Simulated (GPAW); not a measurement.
## B/Ir(111): dipole along the normal against field, fitted and tested on a withheld row

System: B/Ir(111), 4 Ir and 1 B in the cell. Cell as run: a = 2.715, b = 2.715, c = 22.265 Å, angles 90.0, 90.0, 60.0°, 5 atoms. From the study “Screening of a field by B/Ir(111)”.

Method: GPAW, PAW setups; slab in vacuum, relaxation; induced dipole against applied field (GPAW 26.7.0). Settings shared by all rows: cutoff 500 eV. The in-plane lattice was kept as typed, which isn't the functional's own and leaves some strain; spin-orbit coupling and temperature are left out.

The table, with one value held back:

```
field (V/Å)  dipole along the normal (e·Å)
       -0.2                        -0.0481
       -0.1                        -0.0082
      -0.05                              ?
          0                         0.0319
       0.05                         0.0516
        0.1                         0.0715
        0.2                         0.1113
        0.3                         0.1510
```

**Question.** What dipole along the normal should the row at field = -0.05 V/Å hold? Fit a suitable law to the other rows.

**Law.** In a weak field the induced dipole is proportional to the field, so the points should lie on a straight line whose intercept is the permanent dipole. In symbols, p = c0 + c1 F, with dipole along the normal in e·Å.

**Fit.** Least squares on 7 rows: the means are 0.05 for F and 0.0515714 for the value; the sums about the means are Sxx = 0.175 and Sxy = 0.06968. So c1 = Sxy/Sxx = 0.398171 and c0 = 0.0515714 − c1 × 0.05 = 0.031663.

```
field (V/Å)  computed       fit  computed − fit
       -0.2   -0.0481  -0.04797        -0.00013
       -0.1   -0.0082  -0.00815        -0.00005
          0    0.0319   0.03166         0.00024
       0.05    0.0516   0.05157         0.00003
        0.1    0.0715   0.07148         0.00002
        0.2    0.1113   0.11130         0.00000
        0.3    0.1510   0.15111        -0.00011
```

The slope, 0.398 e Å²/V, is the response of the cell; times 14.40 eV Å it is a polarisability volume α of 5.73 Å³. Over the cell's area of 6.385 Å², 4πα/A = 11.3 Å, which in a slab model is d (1 − 1/ε).

**Prediction.** At field = -0.05 V/Å the law predicts 0.01175 e·Å. The computed value is 0.0118 e·Å, within one unit of its last digit of the prediction. The row lies between fitted rows, so this is an interpolation. The miss is of the size of the rounding of the printed values.

Wall times in the study that this comes from, which may hold more runs than are used here (GPAW, whole script, PBE, BIr4, 5 atoms, k-mesh 13×13, cutoff 500 eV): 8 runs, 2.7 to 13 min each, on 1 thread of Arm Neoverse V2, shared host.

[Logs are printed without paths, hosts, clocks, repeated set-up lines and the standing remarks that a program may print on its own settings, such as how far it seeks lower states.]

[Hosts, paths, dates, database ids (printed as entryN), source tags and the programs' standing remarks are cut or masked in the printed files.]
